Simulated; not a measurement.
# 1T-CdBrI monolayer: gap against applied field, fitted and tested on a withheld row

System: 1T-CdBrI monolayer, 1 I, 1 Cd and 1 Br in the cell. Cell as run: a = 4.040, b = 4.040, c = 21.226 Å, angles 90.0, 90.0, 120.0°, 3 atoms. From the study “1T-CdBrI monolayer in a perpendicular field”.

Method: plane-wave DFT, LDA, built-in PAW; response to a field along the normal, atoms held. The program's warnings: xc potential rough in thin density. Semilocal functionals give gaps that are too small, and excitons are not included. The field series itself is without spin-orbit coupling.

The smaller of the gaps on the path and on the k-mesh, counted as 0 under 0.03 eV.

Computed values, one withheld:

| applied field (V/Å) | gap (eV) |
| --- | --- |
| -0.25 | 2.4412 |
| -0.03 | 2.4982 |
| 0 | 2.5048 |
| 0.03 | 2.5095 |
| 0.15 | ? |
| 0.25 | 2.5436 |

**Question.** What gap should the row at applied field = 0.15 V/Å hold? Fit a suitable law to the other rows.

**Law.** A field shifts band edges to first order where they sit on different layers and to second order through mixing, so the gap is fitted as a parabola in the field. In symbols, E_g = c0 + c1 F + c2 F², with gap in eV.

**Fit.** Least squares on 5 rows gives c0 = 2.50428, c1 = 0.204566 and c2 = -0.190193.

| applied field (V/Å) | computed | fit | computed − fit |
| --- | --- | --- | --- |
| -0.25 | 2.4412 | 2.44125 | -0.00005 |
| -0.03 | 2.4982 | 2.49797 | 0.00023 |
| 0 | 2.5048 | 2.50428 | 0.00052 |
| 0.03 | 2.5095 | 2.51025 | -0.00075 |
| 0.25 | 2.5436 | 2.54353 | 0.00007 |

The linear term is 0.205 eV per V/Å and the quadratic one -0.19 eV per (V/Å)².

**Prediction.** At applied field = 0.15 V/Å the law predicts 2.53069 eV. The computed value is 2.5283 eV, 0.00239 below the prediction (0.1 % of it). The row lies between fitted rows, so this is an interpolation. The miss is 5.7 times the rms residual of the fit, 0.00042.

So the prediction fails: the law follows the fitted rows but not this one.

Wall times in the study that this comes from, which may hold more runs than are used here (LDA, CdIBr, 3 atoms, k-mesh 12×12×1, cutoff 420 eV), all on 4 threads of Intel Xeon Platinum 8488C (Sapphire Rapids), shared host:

| run | runs | wall time |
| --- | --- | --- |
| SCF, bands and DOS | 2 | 9.2 to 9.7 s each |
| SCF and bands | 4 | 5.4 to 5.7 s each |

[Hosts, paths, dates, database ids (printed as entryN), source tags and the programs' standing remarks are cut or masked in the printed files.]

[Maps of the electrostatic potential energy from the program leave out the sawtooth potential of an applied field or a dipole correction, so their vacuum need not be flat; planar profiles and work functions include it.]
